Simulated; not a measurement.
## From PBE to G0W0: SnH5CBr3N2 (CH(NH2)2SnBr3)

How far does one-shot GW move the PBE gap of SnH5CBr3N2 (CH(NH2)2SnBr3)?

Calculated with an electronic-structure code; PBE, then G0W0 on it, plane waves, PAW.

The structure was built from a prototype and need not be the compound's stable phase.

### Step 1. Starting point

The cell holds 12 atoms: 1 C, 5 H, 2 N, 1 Sn and 3 Br. Cell: a = 5.985 Å, b = 5.977 Å, c = 5.986 Å, α = 90.4°, β = 80.6°, γ = 89.7°.

The structure was relaxed with PBE-D3(BJ). The runs that relaxed it are not among those shown. The default PAW set here is soft_2. Its files were made with PBE.

### Step 2. The PBE band structure

Levels along a band path and on the mesh show where this functional puts the band edges.

This step: DFT, PBE, plane waves, PAW.

input.yaml reads:

```yaml
crystal:
  lattice:
    - [5.9650402997, 0.0139485565, 0.4905424432]
    - [0.0139485565, 5.9770895952, -0.0193469738]
    - [0.4905424432, -0.0193469738, 5.9655557176]
  atoms:
    - { symbol: C, position: [-0.0224595485, 0.9395827893, 0.0243059134] }
    - { symbol: H, position: [-0.0794076576, 0.7749073919, 0.086559174] }
    - { symbol: "N", position: [0.8798313547, 0.0279401068, 0.8647150535] }
    - { symbol: "N", position: [0.138742556, 0.0349695132, 0.1145529407] }
    - { symbol: H, position: [0.7573282442, 0.9427134544, -0.1998994836] }
    - { symbol: H, position: [0.2094024073, 0.9552630306, 0.2365187075] }
    - { symbol: H, position: [0.9273978723, 0.1788159711, 0.7913101401] }
    - { symbol: H, position: [0.207232286, 0.1868091371, 1.0627159899] }
    - { symbol: Sn, position: [0.4927506775, 0.4988571491, 0.5053532406] }
    - { symbol: Br, position: [0.4646301024, 0.5073658856, -0.0255486707] }
    - { symbol: Br, position: [0.4985847295, -0.03278435, 0.498851885] }
    - { symbol: Br, position: [0.0248636346, 0.5004252111, 0.5377023858] }
kpoints:
  mp_grid: { grid: [4, 4, 4] }
  band_path:
    path:
      - [[0.0, 0.0, 0.0], [0.5, 0.0, 0.0], [0.5, 0.5, 0.0], [0.0, 0.0, 0.0], [0.5, 0.5, 0.5], [0.5, 0.0, 0.0]]
      - [[0.5, 0.5, 0.0], [0.5, 0.5, 0.5]]
    npoints: 10
hamiltonian:
  xc: pbe
scf:
  occupations: { method: fermi_dirac, width: 0.02 }
  n_extra_bands: 8
output:
  eigenvalues: true
  write_density: true
  write_potential: true
  elf: true
  volumetric_format: npy
```

The run is started by

```console
> dft run input.yaml --threads 3 --pin off --max-ram 92160MiB --backend cuda --events-out ev --progress --plain --runs-dir out --devices 1 --max-vram 13GiB  # rebuilt from the run's record
```

Numbers of over 12 decimals in the logs are rounded to 6 here.

What it wrote:

```text
scf.n_extra_bands = 8 over 27 filled bands (N_el = 54.0): the run solves 35 bands
GPUs: using 1 of 1 available (devices: 1).
Engine: dft, x86_64-unknown-linux-gnu
Pseudopotentials: kind: paw
Pseudopotential: C, paw, valence charge 4, recommended cutoff 420 eV (normal), C.paw
Pseudopotential: H, paw, valence charge 1, recommended cutoff 420 eV (normal), H.paw
Pseudopotential: N, paw, valence charge 5, recommended cutoff 420 eV (normal), N.paw
Pseudopotential: Sn, paw, valence charge 14, recommended cutoff 420 eV (normal), Sn.paw
Pseudopotential: Br, paw, valence charge 7, recommended cutoff 420 eV (normal), Br.paw
Functional definition: PBE
  parameter kappa = 0.804
  parameter beta = 0.066725
  exchange = pbe_x(kappa = kappa, mu = beta*pi^2/3)
  correlation = pbe_c(beta = beta)
device memory: the entry about to start is reckoned to put 3.9 GiB on a device that reports 38.9 GiB free (of which the cap on the GPU budget leaves the run 13.0 GiB)
GPU FFT provider: cuFFT
GPU libraries: cuBLAS 13.8.2, cuFFT 12.4.0, cuSOLVER 12.3.4
Crystal: 12 atoms, lattice volume = 211.251 Å³
Basis set: ecut = 420 eV, 4089 PW (Γ)
Bands: 35, of which v1, the nominal top of the filled ones, is band 27 counted from 1 (26 counted from 0)
Symmetry: 1 space group operations
Space group: P1 (ITA 1), of the structure as read, at distance tolerance 6.0e-5 Å
k-points: 36 of 64 (time reversal used)
Non-local potential: C, projectors of the file, l = 0: 2, l = 1: 2, l = 2: 1
Non-local potential: H, projectors of the file, l = 0: 2, l = 1: 1
Non-local potential: N, projectors of the file, l = 0: 2, l = 1: 2, l = 2: 1
Non-local potential: Sn, projectors of the file, l = 0: 2, l = 1: 2, l = 2: 2, l = 3: 2
Non-local potential: Br, projectors of the file, l = 0: 2, l = 1: 2, l = 2: 2
PAW form: soft (Blöchl's): semilocal exchange-correlation on the pseudo side does not see the compensation charge
PAW one-centre angular grid: C, 110 points (default); XC on 64 Gauss nodes
PAW one-centre angular grid: H, 110 points (default); XC on 64 Gauss nodes
PAW one-centre angular grid: N, 110 points (default); XC on 64 Gauss nodes
PAW one-centre angular grid: Sn, 590 points (default); XC on 64 Gauss nodes
PAW one-centre angular grid: Br, 110 points (default); XC on 64 Gauss nodes
Initial density: superposition of atomic densities (neutral atoms: chi_scale 0, normalization atom), corrected by the library's trained network
Initial wavefunctions: pseudopotential atomic-orbital guess
GPU buffer pool allocated for 81000 grid points (all kernels)
GPU transforms: local potential and band sums: pruned to the plane-wave sphere, on 45×40×45
Functional: x = pbe(κ = 0.804, μ = 0.219515), c = pbe(β = 0.066725)
SCF iter   1: F=—  HF=-15477.666458 eV  |F-HF|=—  |Δ(HF+E_count)|=         —  Δρ=3.08e-3  dr2=3.27e-2  ethr=1.77e-3  ⟨swp⟩=8.4  Hψ=6621  notcnv=0  defer=5
preconditioner: auto → Resta (q_TF=auto, 2.173 Å⁻¹)  ε∞=3.2  [insulator: Δε(μ)=1.433 eV  Ē_g=10.885 eV  σ=0.020 eV  W_gap=1.00  n_scr=32 (ndim 8)  ℏωp=16.2 eV  f_vac=0.075  D(μ)=0.00/eV (n_scr^D=0)  ε∞_Penn≈3.2]
SCF iter   2: F=—  HF=-15477.659502 eV  |F-HF|=—  |Δ(HF+E_count)|=   6.96e-3  Δρ=1.44e-3  dr2=7.85e-3  ethr=6.06e-5  ⟨swp⟩=2.3  Hψ=2260  notcnv=0  defer=115
SCF iter   3: F=—  HF=-15477.657117 eV  |F-HF|=—  |Δ(HF+E_count)|=   2.38e-3  Δρ=4.20e-4  dr2=9.31e-4  ethr=1.45e-5  ⟨swp⟩=2.1  Hψ=1930  notcnv=0  defer=115
SCF iter   4: F=—  HF=-15477.656972 eV  |F-HF|=—  |Δ(HF+E_count)|=   1.45e-4  Δρ=2.25e-4  dr2=1.17e-4  ethr=1.72e-6  ⟨swp⟩=2.0  Hψ=2033  notcnv=0  defer=115
SCF iter   5: F=—  HF=-15477.656988 eV  |F-HF|=—  |Δ(HF+E_count)|=   1.64e-5  Δρ=1.15e-4  dr2=2.93e-5  ethr=2.17e-7  ⟨swp⟩=2.0  Hψ=1857  notcnv=0  defer=115
SCF iter   6: F=—  HF=-15477.657000 eV  |F-HF|=—  |Δ(HF+E_count)|=   1.19e-5  Δρ=3.04e-5  dr2=2.06e-6  ethr=5.42e-8  ⟨swp⟩=2.0  Hψ=1830  notcnv=0  defer=115
SCF iter   7: F=—  HF=-15477.657002 eV  |F-HF|=—  |Δ(HF+E_count)|=   1.65e-6  Δρ=1.51e-5  dr2=4.93e-7  ethr=3.81e-9  ⟨swp⟩=2.0  Hψ=1926  notcnv=0  defer=115
SCF iter   8: F=-15477.657002 eV  HF=-15477.657002 eV  |F-HF|=4.89e-8  |Δ(HF+E_count)|=   1.64e-7  Δρ=4.70e-6  dr2=5.16e-8  ethr=1.85e-10  ⟨swp⟩=8.9  Hψ=5094  notcnv=0
SCF 1 converged in 8 iterations: F = -15477.657002 eV  dr2 = 5.16e-8
  greatest PAW one-centre occupation: 0.992 electrons in one spin orbital (limit 2), on the Sn atom at site 8 (counted from 0), in its partial waves of l = 2
device memory: the entry about to start is reckoned to put 2.7 GiB on a device that reports 38.9 GiB free (of which the cap on the GPU budget leaves the run 13.0 GiB)
NSCF: frozen V_eff on 62 k-points
SCF converged after 8 iterations
Free energy (F): -15477.657002 eV
Harris-Foulkes:  -15477.657002 eV  (|F-HF|=4.89e-8)
Internal energy: -15477.657002 eV  (E = F + TS)
E sigma→0 (E₀):  -15477.657002 eV
Fermi energy:    3.547087 eV
--- Per-component energies (eV) ---
  E_band       = -393.470063
  E_kinetic    = 1006.961648
  E_local      = -3212.142877  (includes V_loc(G=0)·N_el)
  E_nonlocal   = 305.937358
  E_hartree    = 1305.855787
  E_xc         = -1386.237671
  E_vxc        = -672.192968  (∫ρ·V_xc dr)
  E_paw        = -11230.635702  (= ΣΔE_a)
  E_vpaw       = -433.741556  (= ΣTr[D̂ρ^β])
  E_aug_tail   = -0.006171  (compensation charges beyond the density's cutoff)
  E_ewald      = -2267.389374
  E_smearing   = -0.000000  (= −TS)
  E_closure    = -0.000000  (closes the sum)
  Σ components = -15477.657002   (vs F -15477.657002, Δ=0.00e0)
--- Band table (eV; the first three rows and the last of 36) ---
  k-point 0: bands = [... 23 lower, 0.7606, 0.8052, 0.8330, 1.2104, 5.6842, 6.6361, 7.5596, 8.1428, ... 4 higher]
  k-point 1: bands = [... 23 lower, 0.6953, 0.7825, 0.8817, 1.1957, 5.7127, 6.3835, 7.1089, 7.7228, ... 4 higher]
  k-point 2: bands = [... 23 lower, 0.6872, 0.7693, 0.9155, 1.5100, 5.0837, 5.7311, 7.4475, 7.7520, ... 4 higher]
  k-point 35: bands = [... 23 lower, 1.0324, 1.1544, 1.2146, 2.8412, 4.2530, 4.4542, 4.6461, 5.7055, ... 4 higher]
```

Elapsed: 11 s, on 1 × NVIDIA H100 80GB HBM3 (shared by 6 runs) with 3 threads of AMD EPYC 7R13 (Zen 3), shared host; peak memory 1.1 GiB.

This step gave:

| Item | Value |
| --- | --- |
| filled bands | 27 |
| gap | 1.412 eV |
| valence top at | R |
| conduction bottom at | R |
| least direct gap | 1.412 eV |

Over mesh and path the gap is 1.412 eV, direct, at k = (0.500, 0.500, 0.500).

Electronic bands along the path, in eV, zero at the top of the highest nominally filled band:

```
    point  band 24  band 25  band 26  band 27  band 28  band 29  band 30  band 31
        Γ    -2.08    -2.04    -2.01    -1.63     2.84     3.79     4.72     5.30
  halfway    -2.14    -2.06    -1.97    -1.65     2.86     3.54     4.28     4.89
        X    -2.17    -2.06    -1.94    -1.34     2.27     2.87     4.58     4.92
  halfway    -2.16    -2.01    -1.88    -1.10     2.07     2.90     3.41     4.47
        M    -2.23    -2.03    -1.71    -0.49     1.83     1.92     2.94     4.36
  halfway    -2.19    -1.98    -1.93    -1.49     2.88     3.37     3.54     4.45
        Γ    -2.08    -2.04    -2.01    -1.63     2.84     3.79     4.72     5.30
  halfway    -2.11    -1.96    -1.84    -1.24     2.82     2.90     3.32     3.81
        R    -1.81    -1.69    -1.63     0.00     1.41     1.61     1.80     2.86
  halfway    -1.97    -1.88    -1.73    -0.95     1.90     2.86     3.13     3.46
        X    -2.17    -2.06    -1.94    -1.34     2.27     2.87     4.58     4.92
jump to M    -2.23    -2.03    -1.71    -0.49     1.83     1.92     2.94     4.36
  halfway    -1.97    -1.80    -1.71    -0.36     1.63     1.74     2.86     3.24
        R    -1.81    -1.69    -1.63     0.00     1.41     1.61     1.80     2.86
```

Valence density in the ac plane at fractional y = 0.940, with atoms of C and H and Br within 0.2 Å of it. It is the smooth field of the valence electrons, not physical close to the nuclei.

Ten even steps from '0' (0.0 e/Å³) to '9' (1.9 e/Å³), each cell a mean:
```
74210000000002589
42000000000025898
21000000000048996
10000000000037653
00000001100011111
00000013321000000
00000135553100000
00000245345200000
00000145235310000
00000135555310000
00000013443100000
00111001121000000
01363000000000000
23684100000000011
57873100000000134
99862000000000258
97531000000001379
```
Columns run along a (6.0 Å), rows up along c (6.0 Å). Atoms in or near the plane, at fractional coordinates: C at (0.98, 0.02), H at (0.76, 0.80), H at (0.21, 0.24), Br at (0.50, 0.50).

Electrostatic potential energy in the ac plane at fractional y = 0.940, with atoms of C and H and Br within 0.2 Å of it. With pseudopotentials it is smooth inside the atoms' cores, unlike the true potential.

Values in eV, 9 rows by 16 columns, each cell a mean:
```
-26  -8   3   6   7   8   8   8   7   7   5   3  -1 -11 -22 -28
  3   5   6   7   8   8   8   8   7   6   3 -15 -34 -19 -19  -7
  7   7   8   8   8   7   5   4   4   5   5   1  -4   1   4   5
  8   8   8   8   6   1 -21 -44 -44 -23  -1   5   7   7   7   7
  7   7   7   7   6  -1 -34 -62 -63 -56 -16   4   7   8   8   8
  7   6   5   4   5   4  -2 -19 -29 -20  -2   5   7   8   7   7
  5   2  -8 -30 -12   3   6   6   6   6   7   7   7   7   6   5
-10 -12 -19 -15  -3   4   6   7   8   8   7   7   6   3  -4 -13
-56 -23 -10  -3   4   7   7   7   8   7   7   6   5  -2 -29 -61
```
Columns run along a (6.0 Å; values clipped at the 3rd and 97th percentile), rows up along c (6.0 Å). Atoms in or near the plane, at fractional coordinates: C at (0.98, 0.02), H at (0.76, 0.80), H at (0.21, 0.24), Br at (0.50, 0.50).

[end of part 1 of 2]

[Paths, hosts, dates, memory and timing lines, banners, echoed tables and standing remarks are left out of the program output.]

[Logs are printed without paths, hosts, clocks, repeated set-up lines and the standing remarks that a program may print on its own settings, such as how far it seeks lower states.]

[Runs of the session that timed out or met a known fault of the program may be left out.]

[Cells called generated may have been cut or substituted from an entry of the Crystallography Open Database or the Materials Project.]

[Hosts, paths, dates, database ids (printed as entryN), source tags and the programs' standing remarks are cut or masked in the printed files.]

[Where an RPA ε∞ is given, it is that of the G0W0 mesh and is not shown converged in it. Names of k-points follow the symmetry that the program found, which can be lower than the space group named. Band edges on a path are those of the sampled points; other points can move an edge, and change direct to indirect where valleys lie close.]

[Hybrid gaps are those of their k-mesh and are not shown converged in it.]
